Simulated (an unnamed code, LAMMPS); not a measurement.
# Ca2+ PF6- in sulfolane and 1,3-dioxolane at 350 K (197 atoms): a short ab initio trajectory, part 2 of 3

How do the atoms of Ca2+ PF6- in sulfolane and 1,3-dioxolane at 350 K (197 atoms) move, and what local order do they keep?

unnamed code; Kohn-Sham DFT, PBEsol, PAW (set soft_2), plane waves.

The cell: 22 O, 4 S, 37 C, 74 H, 8 P, 48 F and 4 Ca. The network of contacts between molecules at the start is that of the classical potential that made the cell. The functional has no dispersion term. The density was typed from a rule of thumb and may lie off the real one at this temperature. Sampling is at Γ alone, for a cell whose shortest periodic width is 13 Å.

So far. Step 3 (Single point at the start): The r.m.s. force component of 1.0 eV/Å and the pressure of 2.9 GPa set the starting point.

## 4. Dynamics started at 350 K

A Nosé–Hoover thermostat steers the temperature while disturbing the dynamics little. The time step is 0.5 fs, short enough for the stretching of bonds to hydrogen.

File input.yaml:

```yaml
crystal:
  lattice:
    - [13.2945, 0.0, 0.0]
    - [0.0, 13.2945, 0.0]
    - [0.0, 0.0, 13.2945]
  atoms:
    [... the 197 atom lines of step 3 ...]
kpoints:
  mp_grid: { grid: [1, 1, 1] }
hamiltonian:
  xc: pbesol
scf:
  occupations: { method: fermi_dirac, width: 0.05 }
output:
  forces: true
  stress: true
md:
  timestep: 0.5
  n_steps: 70
  ensemble: nvt_nose_hoover
  temperature: 350
  initial_velocities: maxwell_boltzmann
  seed: 9792
```

On the command line:

```sh
$ dft run input.yaml --threads 4 --pin off --max-ram 8192MiB --backend cpu --events-out ev --progress --plain --runs-dir out
```

Numbers of over 12 decimals in the logs are rounded to 6 here.

The log of the run:

```text
Warning: md: disabling space-group detection — thermal motion breaks the input geometry's symmetry, so no spatial operation reduces the k-mesh or symmetrises the density; time reversal is kept, so that k and −k are solved as one point where they differ and the mesh holds both, and exact exchange and, on two spinor components, a DFT+U term hold to it where the run has them: [...]
Warning: output.stress: scf.convergence.dr2_threshold = 1e-7 eV (the SCF's general default) is looser than the 1.08e-8 eV advised for a printed stress (1e-10 eV for each atom of the cell: 197, of which 108 are counted). What an SCF threshold leaves in a stress goes as its square root, and in the free energy as the threshold itself, and one threshold admits the most on a small cell: [...]
[...]
Crystal: 197 atoms, lattice volume = 2349.720 Å³
Basis set: ecut = 420 eV, 45961 PW (Γ), exchange–correlation on 180×180×180 points (8 copies of the dense FFT grid, shifted against one another)
Bands: 594, of which v1, the nominal top of the filled ones, is band 397 counted from 1 (396 counted from 0)
Symmetry: 1 space group operations
k-points: 1
[...]
SCF iter   1: F=—  HF=-77705.432883 eV  |F-HF|=—  |Δ(HF+E_count)|=         —  Δρ=9.97e-3  dr2=2.06e0  ethr=1.77e-3  ⟨swp⟩=8.0  Hψ=3524  notcnv=0  defer=142
[...]
SCF iter  11: F=-77704.804154 eV  HF=-77704.804154 eV  |F-HF|=2.55e-8  |Δ(HF+E_count)|=   7.18e-8  Δρ=1.44e-6  dr2=5.34e-8  ethr=1.26e-11  ⟨swp⟩=3.0  Hψ=1906  notcnv=0
SCF 1 converged in 11 iterations: F = -77704.804154 eV  dr2 = 5.34e-8
[...]
md step     0: t =     0.00 fs  T =   350.0 K  F+E_penalty+E_count = -77704.80415382 eV  E_kin = 8.867236 eV  conserved = -77695.93691790 eV  P_inst = 3.2961 GPa  (11 SCF iters)
[... from here on, the SCF cycles and remarks between the steps are left out ...]
md step     1: t =     0.50 fs  T =   348.0 K  F+E_penalty+E_count = -77704.75248895 eV  E_kin = 8.815847 eV  conserved = -77695.93664276 eV  P_inst = 3.2521 GPa  (8 SCF iters)
md step     2: t =     1.00 fs  T =   346.9 K  F+E_penalty+E_count = -77704.72349980 eV  E_kin = 8.787661 eV  conserved = -77695.93584215 eV  P_inst = 3.1562 GPa  (8 SCF iters)
md step     3: t =     1.50 fs  T =   347.1 K  F+E_penalty+E_count = -77704.72904756 eV  E_kin = 8.794518 eV  conserved = -77695.93453945 eV  P_inst = 3.0156 GPa  (8 SCF iters)
md step     4: t =     2.00 fs  T =   349.4 K  F+E_penalty+E_count = -77704.78638516 eV  E_kin = 8.852926 eV  conserved = -77695.93347809 eV  P_inst = 2.8400 GPa  (8 SCF iters)
md step     5: t =     2.50 fs  T =   354.2 K  F+E_penalty+E_count = -77704.90775205 eV  E_kin = 8.974422 eV  conserved = -77695.93335911 eV  P_inst = 2.6413 GPa  (5 SCF iters)
md step     6: t =     3.00 fs  T =   361.4 K  F+E_penalty+E_count = -77705.09059855 eV  E_kin = 9.156412 eV  conserved = -77695.93422021 eV  P_inst = 2.4331 GPa  (4 SCF iters)
md step     7: t =     3.50 fs  T =   370.3 K  F+E_penalty+E_count = -77705.31712900 eV  E_kin = 9.381532 eV  conserved = -77695.93562043 eV  P_inst = 2.2295 GPa  (4 SCF iters)
md step     8: t =     4.00 fs  T =   379.9 K  F+E_penalty+E_count = -77705.56102148 eV  E_kin = 9.623882 eV  conserved = -77695.93712406 eV  P_inst = 2.0442 GPa  (4 SCF iters)
md step     9: t =     4.50 fs  T =   389.0 K  F+E_penalty+E_count = -77705.79466629 eV  E_kin = 9.856159 eV  conserved = -77695.93841059 eV  P_inst = 1.8881 GPa  (4 SCF iters)
md step    10: t =     5.00 fs  T =   396.9 K  F+E_penalty+E_count = -77705.99507510 eV  E_kin = 10.055751 eV  conserved = -77695.93908883 eV  P_inst = 1.7689 GPa  (9 SCF iters)
md step    11: t =     5.50 fs  T =   403.1 K  F+E_penalty+E_count = -77706.15052982 eV  E_kin = 10.211413 eV  conserved = -77695.93867234 eV  P_inst = 1.6890 GPa  (5 SCF iters)
md step    12: t =     6.00 fs  T =   407.7 K  F+E_penalty+E_count = -77706.26787232 eV  E_kin = 10.330246 eV  conserved = -77695.93689275 eV  P_inst = 1.6456 GPa  (4 SCF iters)
md step    13: t =     6.50 fs  T =   412.1 K  F+E_penalty+E_count = -77706.37575051 eV  E_kin = 10.440490 eV  conserved = -77695.93414940 eV  P_inst = 1.6308 GPa  (4 SCF iters)
md step    14: t =     7.00 fs  T =   417.8 K  F+E_penalty+E_count = -77706.51754652 eV  E_kin = 10.584289 eV  conserved = -77695.93167047 eV  P_inst = 1.6327 GPa  (4 SCF iters)
md step    15: t =     7.50 fs  T =   426.3 K  F+E_penalty+E_count = -77706.73237316 eV  E_kin = 10.799219 eV  conserved = -77695.93097822 eV  P_inst = 1.6382 GPa  (4 SCF iters)
md step    16: t =     8.00 fs  T =   438.0 K  F+E_penalty+E_count = -77707.03240939 eV  E_kin = 11.096671 eV  conserved = -77695.93283944 eV  P_inst = 1.6348 GPa  (4 SCF iters)
md step    17: t =     8.50 fs  T =   452.0 K  F+E_penalty+E_count = -77707.39169626 eV  E_kin = 11.451321 eV  conserved = -77695.93658893 eV  P_inst = 1.6124 GPa  (5 SCF iters)
md step    18: t =     9.00 fs  T =   466.2 K  F+E_penalty+E_count = -77707.75587699 eV  E_kin = 11.810457 eV  conserved = -77695.94054794 eV  P_inst = 1.5637 GPa  (4 SCF iters)
md step    19: t =     9.50 fs  T =   478.3 K  F+E_penalty+E_count = -77708.06679951 eV  E_kin = 12.117409 eV  conserved = -77695.94320357 eV  P_inst = 1.4834 GPa  (4 SCF iters)
md step    20: t =    10.00 fs  T =   486.8 K  F+E_penalty+E_count = -77708.28509613 eV  E_kin = 12.333281 eV  conserved = -77695.94405975 eV  P_inst = 1.3675 GPa  (9 SCF iters)
md step    21: t =    10.50 fs  T =   491.2 K  F+E_penalty+E_count = -77708.39831338 eV  E_kin = 12.445225 eV  conserved = -77695.94350310 eV  P_inst = 1.2129 GPa  (5 SCF iters)
md step    22: t =    11.00 fs  T =   491.9 K  F+E_penalty+E_count = -77708.41595321 eV  E_kin = 12.462158 eV  conserved = -77695.94211879 eV  P_inst = 1.0176 GPa  (5 SCF iters)
md step    23: t =    11.50 fs  T =   489.7 K  F+E_penalty+E_count = -77708.36084738 eV  E_kin = 12.406577 eV  conserved = -77695.94025278 eV  P_inst = 0.7810 GPa  (5 SCF iters)
[...]
md step    63: t =    31.50 fs  T =   403.4 K  F+E_penalty+E_count = -77706.37283787 eV  E_kin = 10.219003 eV  conserved = -77695.93869657 eV  P_inst = 0.2204 GPa  (5 SCF iters)
md step    64: t =    32.00 fs  T =   411.4 K  F+E_penalty+E_count = -77706.58758021 eV  E_kin = 10.423302 eV  conserved = -77695.94243396 eV  P_inst = 0.4985 GPa  (4 SCF iters)
md step    65: t =    32.50 fs  T =   416.3 K  F+E_penalty+E_count = -77706.72068541 eV  E_kin = 10.547339 eV  conserved = -77695.94459806 eV  P_inst = 0.7517 GPa  (4 SCF iters)
md step    66: t =    33.00 fs  T =   416.9 K  F+E_penalty+E_count = -77706.74156627 eV  E_kin = 10.561283 eV  conserved = -77695.94448463 eV  P_inst = 0.9753 GPa  (5 SCF iters)
md step    67: t =    33.50 fs  T =   413.3 K  F+E_penalty+E_count = -77706.65522427 eV  E_kin = 10.470260 eV  conserved = -77695.94204204 eV  P_inst = 1.1641 GPa  (4 SCF iters)
md step    68: t =    34.00 fs  T =   407.1 K  F+E_penalty+E_count = -77706.50220141 eV  E_kin = 10.313941 eV  conserved = -77695.93820508 eV  P_inst = 1.3126 GPa  (4 SCF iters)
md step    69: t =    34.50 fs  T =   400.7 K  F+E_penalty+E_count = -77706.34400459 eV  E_kin = 10.152424 eV  conserved = -77695.93441766 eV  P_inst = 1.4167 GPa  (4 SCF iters)
md step    70: t =    35.00 fs  T =   396.5 K  F+E_penalty+E_count = -77706.24087014 eV  E_kin = 10.044779 eV  conserved = -77695.93184204 eV  P_inst = 1.4750 GPa  (8 SCF iters)
SCF converged after 8 iterations
Free energy (F): -77706.240870 eV
[...]
Internal energy: -77706.240870 eV  (E = F + TS)
E sigma→0 (E₀):  -77706.240870 eV
Fermi energy:    2.652933 eV
[...]
--- Forces (eV/Å), atoms counted from 1 ---
  atom   1  O      0.03144747     0.36978210    -0.50888860
  atom   2  S     -3.05237976     0.10041990     1.37040951
  atom   3  O      1.25914228    -1.05010222    -0.03145163
  atom   4  C      0.07638651    -0.50217928    -0.73017088
  atom   5  C      0.44562857     0.74804470    -2.52058099
  atom   6  C      0.95718510     1.14215690    -1.48966719
  atom   7  C      0.44503815     0.03953414    -0.33036568
  atom   8  H      0.41116181     0.19177915     0.23077894
  atom   9  H      0.41322990     0.35126315    -0.44528722
  atom  10  H     -0.44225633     0.74190673     1.11639749
  atom  11  H      0.03738449    -1.25077134     1.88870359
  atom  12  H     -0.37047315    -0.83656353     1.34270428
  atom  13  H     -0.90720846    -0.30286375    -0.21596349
  atom  14  H     -0.10879363    -0.17733357    -0.20501490
[...]
atom 196  Ca     0.09073947     0.17497338    -0.00711284
  atom 197  Ca    -0.30925275     0.38336855    -0.11537867
  max |Σ_I F_I| component: 1.22e-4 eV/Å
--- Stress (GPa, compression-positive) ---
        0.903283      -0.522209      -0.501920
       -0.522209       0.992400       0.132299
       -0.501920       0.132299       1.152458
  P = ⅓ Tr σ = 1.0160 GPa (10.160 kbar)
--- MD trajectory: 70 steps, t = 0.0 → 35.0 fs ---
  final state: T = 396.5 K   F+E_penalty+E_count = -77706.24087014 eV   E_kin = 10.044779 eV
  conserved energy: peak-to-peak 1.572e-2 eV (7.978e-5 eV/atom) over 35.0 fs
```

Elapsed: 51 min, on 4 threads of Arm Neoverse N1, shared host; peak memory 4 GiB.

The program notes that the SCF threshold is loose for the stress and it switched symmetry off.

Rows from the run:

| time (fs) | T (K) | potential (meV/atom) | conserved (meV/atom) |
| --- | --- | --- | --- |
| 0.0 | 350 | 0.0 | 0.00 |
| 2.5 | 354 | -0.5 | 0.02 |
| 4.5 | 389 | -5.0 | -0.01 |
| 7.0 | 418 | -8.7 | 0.03 |
| 9.5 | 478 | -16.6 | -0.03 |
| 11.5 | 490 | -18.1 | -0.02 |
| 14.0 | 477 | -16.5 | 0.01 |
| 16.5 | 466 | -15.1 | -0.02 |
| 18.5 | 424 | -9.8 | 0.04 |
| 21.0 | 427 | -10.4 | -0.03 |
| 23.5 | 398 | -6.8 | 0.01 |
| 25.5 | 395 | -6.5 | 0.01 |
| 28.0 | 401 | -7.4 | -0.01 |
| 30.5 | 387 | -5.7 | 0.03 |
| 32.5 | 416 | -9.7 | -0.04 |
| 35.0 | 396 | -7.3 | 0.03 |

Mean square displacement from the first frame to the last: O 0.042 Å², S 0.015 Å², C 0.044 Å², H 0.14 Å², P 0.019 Å², F 0.050 Å², Ca 0.025 Å².

Mean square displacement against time lag:

| time lag (fs) | C (Å²) | Ca (Å²) | F (Å²) | H (Å²) | O (Å²) | P (Å²) | S (Å²) |
| --- | --- | --- | --- | --- | --- | --- | --- |
| 0.50 | 2.2e-5 | 6.3e-6 | 1.8e-5 | 2.3e-4 | 1.6e-5 | 1.0e-5 | 7.2e-6 |
| 1.00 | 8.8e-5 | 2.5e-5 | 7.0e-5 | 9.0e-4 | 6.4e-5 | 4.1e-5 | 2.9e-5 |
| 1.50 | 2.0e-4 | 5.7e-5 | 1.6e-4 | 0.00201 | 1.4e-4 | 9.3e-5 | 6.4e-5 |
| 2.50 | 5.4e-4 | 1.6e-4 | 4.4e-4 | 0.00535 | 4.0e-4 | 2.6e-4 | 1.7e-4 |
| 3.00 | 7.7e-4 | 2.2e-4 | 6.4e-4 | 0.00748 | 5.7e-4 | 3.7e-4 | 2.5e-4 |
| 4.00 | 0.00133 | 4.0e-4 | 0.00113 | 0.0124 | 0.00100 | 6.6e-4 | 4.3e-4 |
| 4.50 | 0.00166 | 5.0e-4 | 0.00143 | 0.0151 | 0.00126 | 8.3e-4 | 5.3e-4 |
| 5.00 | 0.00201 | 6.1e-4 | 0.00177 | 0.0178 | 0.00155 | 0.00103 | 6.4e-4 |
| 6.00 | 0.00281 | 8.7e-4 | 0.00253 | 0.0233 | 0.00219 | 0.00147 | 8.9e-4 |
| 6.50 | 0.00324 | 0.00101 | 0.00297 | 0.0260 | 0.00255 | 0.00172 | 0.00102 |
| 7.50 | 0.00418 | 0.00134 | 0.00393 | 0.0313 | 0.00334 | 0.00228 | 0.00129 |
| 8.00 | 0.00468 | 0.00151 | 0.00447 | 0.0338 | 0.00377 | 0.00258 | 0.00143 |
| 9.00 | 0.00573 | 0.00190 | 0.00562 | 0.0390 | 0.00469 | 0.00324 | 0.00173 |
| 9.50 | 0.00628 | 0.00211 | 0.00625 | 0.0415 | 0.00518 | 0.00359 | 0.00188 |
| 10.00 | 0.00685 | 0.00233 | 0.00690 | 0.0441 | 0.00569 | 0.00396 | 0.00204 |
| 11.00 | 0.00802 | 0.00281 | 0.00829 | 0.0494 | 0.00676 | 0.00473 | 0.00235 |
| 11.50 | 0.00863 | 0.00306 | 0.00903 | 0.0522 | 0.00732 | 0.00514 | 0.00251 |
| 12.50 | 0.00986 | 0.00359 | 0.0106 | 0.0576 | 0.00849 | 0.00598 | 0.00283 |
| 13.00 | 0.0105 | 0.00388 | 0.0114 | 0.0603 | 0.00910 | 0.00642 | 0.00299 |
| 13.50 | 0.0111 | 0.00417 | 0.0122 | 0.0629 | 0.00972 | 0.00686 | 0.00315 |
| 14.50 | 0.0124 | 0.00479 | 0.0139 | 0.0676 | 0.0110 | 0.00776 | 0.00347 |
| 15.00 | 0.0130 | 0.00511 | 0.0148 | 0.0697 | 0.0117 | 0.00822 | 0.00363 |
| 16.00 | 0.0143 | 0.00579 | 0.0167 | 0.0731 | 0.0130 | 0.00915 | 0.00393 |
| 16.50 | 0.0149 | 0.00614 | 0.0176 | 0.0743 | 0.0137 | 0.00962 | 0.00408 |
| 17.50 | 0.0161 | 0.00688 | 0.0195 | 0.0760 | 0.0151 | 0.0105 | 0.00438 |

The drift taken off is the plain mean over atoms, not the centre of mass, so with hydrogen in the cell the heavy atoms' values at short lags are too large.

Over the second half of 35 fs the temperature averages 407 K with swings of 15 K r.m.s. The conserved energy stays within 0.080 meV/atom, peak to peak. From first frame to last H has the largest mean square displacement, 0.14 Å² at the end; the farthest move is 0.80 Å. The mean temperature of 407 K lies well off the 350 K of the input, so the thermostat hasn't yet brought the run to equilibrium. The run spans 0.04 ps, too short for its means to be equilibrium values.

## 5. Local order late in the run

The g(r) is a mean over the second half; what follows it is taken at the last frame.

Bonds before and after, by the cutoffs listed below:

| pair | bonds before | bonds after | mean before (Å) | mean after (Å) | spread before (Å) | spread after (Å) |
| --- | --- | --- | --- | --- | --- | --- |
| H-C | 74 | 74 | 1.096 | 1.100 | 0.031 | 0.036 |
| F-P | 48 | 48 | 1.606 | 1.643 | 0.039 | 0.081 |
| F-Ca | 23 | 23 | 2.598 | 2.559 | 0.184 | 0.227 |
| C-C | 19 | 19 | 1.518 | 1.516 | 0.028 | 0.041 |
| C-O | 28 | 28 | 1.423 | 1.417 | 0.025 | 0.031 |
| C-S | 8 | 8 | 1.749 | 1.836 | 0.024 | 0.037 |
| O-Ca | 10 | 10 | 2.442 | 2.437 | 0.088 | 0.119 |
| O-S | 8 | 8 | 1.465 | 1.447 | 0.010 | 0.038 |

Density 1.64 g/cm³, 11.93 Å³ an atom.

Mean of 13 frames. Pair distribution functions g(r), in bins of 0.2 Å:

| r (Å) | total | H-H | H-F | H-C | H-O | H-P | H-Ca |
| --- | --- | --- | --- | --- | --- | --- | --- |
| 1.00 | 1.38 | 0.00 | 0.00 | 9.75 | 0.00 | 0.00 | 0.00 |
| 1.20 | 1.55 | 0.00 | 0.00 | 11.02 | 0.00 | 0.00 | 0.00 |
| 1.40 | 0.90 | 0.00 | 0.00 | 0.00 | 0.00 | 0.00 | 0.00 |
| 1.60 | 1.03 | 0.32 | 0.00 | 0.00 | 0.00 | 0.00 | 0.00 |
| 1.80 | 0.78 | 3.44 | 0.00 | 0.00 | 0.00 | 0.00 | 0.00 |
| 2.00 | 0.54 | 0.50 | 0.11 | 0.47 | 4.53 | 0.00 | 0.00 |
| 2.20 | 1.62 | 0.50 | 0.61 | 4.68 | 3.15 | 0.00 | 0.00 |
| 2.40 | 1.42 | 1.67 | 0.73 | 0.34 | 0.26 | 0.00 | 0.00 |
| 2.60 | 0.87 | 1.80 | 0.74 | 0.58 | 1.26 | 0.00 | 0.00 |
| 2.80 | 0.84 | 1.21 | 0.75 | 0.92 | 1.92 | 0.00 | 0.00 |
| 3.00 | 0.76 | 1.07 | 0.87 | 1.27 | 0.79 | 0.28 | 0.00 |
| 3.20 | 0.98 | 1.06 | 0.85 | 1.44 | 1.42 | 0.68 | 0.37 |
| 3.40 | 0.99 | 0.81 | 0.72 | 1.46 | 1.27 | 1.08 | 1.21 |
| 3.60 | 0.87 | 0.92 | 0.70 | 1.06 | 0.86 | 1.44 | 1.60 |
| 3.80 | 0.81 | 1.10 | 0.76 | 0.62 | 0.63 | 2.03 | 0.97 |
| 4.00 | 0.91 | 1.38 | 0.90 | 0.81 | 0.56 | 1.18 | 1.06 |
| 4.20 | 0.93 | 1.08 | 1.01 | 0.59 | 0.83 | 1.07 | 0.87 |
| 4.40 | 0.99 | 0.93 | 1.00 | 0.74 | 1.07 | 1.10 | 1.29 |
| 4.60 | 1.02 | 0.84 | 1.20 | 0.86 | 1.08 | 0.89 | 1.08 |
| 4.80 | 1.03 | 0.83 | 1.11 | 1.08 | 0.77 | 0.86 | 0.92 |
| 5.00 | 1.05 | 0.89 | 1.07 | 0.95 | 0.93 | 0.96 | 1.19 |
| 5.20 | 1.04 | 0.84 | 1.14 | 0.90 | 1.10 | 1.00 | 0.97 |
| 5.40 | 1.11 | 0.94 | 1.18 | 1.08 | 1.10 | 0.98 | 0.97 |
| 5.60 | 1.05 | 0.94 | 1.14 | 0.95 | 1.04 | 1.03 | 1.67 |
| 5.80 | 1.00 | 0.84 | 1.08 | 0.76 | 1.06 | 0.77 | 1.65 |
| 6.00 | 1.01 | 0.97 | 1.17 | 0.80 | 1.01 | 1.45 | 1.13 |
| 6.20 | 0.99 | 0.93 | 1.04 | 0.90 | 0.89 | 1.37 | 0.83 |
| 6.40 | 0.99 | 0.95 | 1.07 | 0.97 | 0.78 | 1.39 | 1.07 |

Bonds by pair of elements; cutoffs follow the first minimum of g(r), held within bounds set by covalent radii, and pairs that aren't listed don't count as bonded (cutoffs were set anew for this text, so counts can differ from the run's own analysis):

| pair A-B | cutoff (Å) | bonds | mean length (Å) | spread (Å) | shortest (Å) | B about A | A about B |
| --- | --- | --- | --- | --- | --- | --- | --- |
| H-C | 1.34 | 74 | 1.1 | 0.036 | 1.01 | 1 | 2 |
| F-P | 2 | 48 | 1.64 | 0.081 | 1.53 | 1 | 6 |
| F-Ca | 3.1 | 23 | 2.56 | 0.227 | 2.20 | 0.479 | 5.75 |
| C-C | 1.85 | 19 | 1.52 | 0.041 | 1.45 | 1.03 | 1.03 |
| C-O | 1.73 | 28 | 1.42 | 0.031 | 1.37 | 0.757 | 1.27 |
| C-S | 2.21 | 8 | 1.84 | 0.037 | 1.76 | 0.216 | 2 |
| O-Ca | 3.02 | 10 | 2.44 | 0.119 | 2.21 | 0.455 | 2.5 |
| O-S | 1.93 | 8 | 1.45 | 0.038 | 1.38 | 0.364 | 2 |

How many atoms have how many bonded neighbours:

| element | mean | 1 | 2 | 3 | 4 | 6 | 8 | 9 |
| --- | --- | --- | --- | --- | --- | --- | --- | --- |
| C | 4 | 0 | 0 | 0 | 37 | 0 | 0 | 0 |
| Ca | 8.25 | 0 | 0 | 0 | 0 | 0 | 3 | 1 |
| F | 1.48 | 25 | 23 | 0 | 0 | 0 | 0 | 0 |
| H | 1 | 74 | 0 | 0 | 0 | 0 | 0 | 0 |
| O | 2.09 | 3 | 14 | 5 | 0 | 0 | 0 | 0 |
| P | 6 | 0 | 0 | 0 | 0 | 8 | 0 | 0 |
| S | 4 | 0 | 0 | 0 | 4 | 0 | 0 | 0 |

Bond angles, per cent of each kind in bins of 5°:

| angle (°) | F-P-F | C-C-H | H-C-O | H-C-H |
| --- | --- | --- | --- | --- |
| 80–85 | 8.3 | 0.0 | 0.0 | 0.0 |
| 85–90 | 32.5 | 0.0 | 0.0 | 0.0 |
| 90–95 | 30.0 | 0.0 | 0.0 | 0.0 |
| 95–100 | 9.2 | 1.3 | 1.8 | 2.7 |
| 100–105 | 0.0 | 7.9 | 17.9 | 13.5 |
| 105–110 | 0.0 | 30.3 | 35.7 | 27.0 |
| 110–115 | 0.0 | 35.5 | 30.4 | 32.4 |
| 115–120 | 0.0 | 22.4 | 14.3 | 21.6 |
| 120–125 | 0.0 | 2.6 | 0.0 | 2.7 |
| 125–130 | 0.0 | 0.0 | 0.0 | 0.0 |
| 130–135 | 0.0 | 0.0 | 0.0 | 0.0 |
| 135–140 | 0.0 | 0.0 | 0.0 | 0.0 |
| 140–145 | 0.0 | 0.0 | 0.0 | 0.0 |
| 145–150 | 0.0 | 0.0 | 0.0 | 0.0 |
| 150–155 | 0.0 | 0.0 | 0.0 | 0.0 |
| 155–160 | 0.0 | 0.0 | 0.0 | 0.0 |
| 160–165 | 0.8 | 0.0 | 0.0 | 0.0 |
| 165–170 | 2.5 | 0.0 | 0.0 | 0.0 |
| 170–175 | 7.5 | 0.0 | 0.0 | 0.0 |
| 175–180 | 9.2 | 0.0 | 0.0 | 0.0 |

Bond angles (no mean is given where the spread exceeds 20°):

| angle | count | mean (°) | spread (°) |
| --- | --- | --- | --- |
| F-P-F | 120 | - | - |
| C-C-H | 76 | 111 | 4.7 |
| H-C-O | 56 | 110 | 4.7 |
| H-C-H | 37 | 110 | 6 |

Bond length by coordination (bonds to H left out):

| element | coordination | atoms | mean bond length (Å) |
| --- | --- | --- | --- |
| Ca | 8 | 3 | 2.50 |
| Ca | 9 | 1 | 2.59 |
| F | 1 | 25 | 1.59 |
| F | 2 | 23 | 2.13 |
| O | 1 | 3 | 1.41 |
| O | 2 | 14 | 1.59 |
| O | 3 | 5 | 1.79 |

Rings of the network by King's shortest-path rule, up to 12 atoms, one path for each pair of neighbours; H, halogens, alkali and alkaline-earth atoms are left out, and the last column divides by all other atoms, bonded or not:

| ring size (atoms) | rings | per network atom |
| --- | --- | --- |
| 5 | 11 | 0.155 |

By these cutoffs all C atoms have 4, 75 % of Ca atoms have 8, 52 % of F atoms have 1 and all H atoms have 1 bonded neighbour. All rings counted have 5 atoms.

(Part 2 of 3 ends here.)

[Logs are printed without paths, hosts, clocks, repeated set-up lines and the standing remarks that a program may print on its own settings, such as how far it seeks lower states.]

[Hosts, paths, dates, database ids (printed as entryN), source tags and the programs' standing remarks are cut or masked in the printed files.]
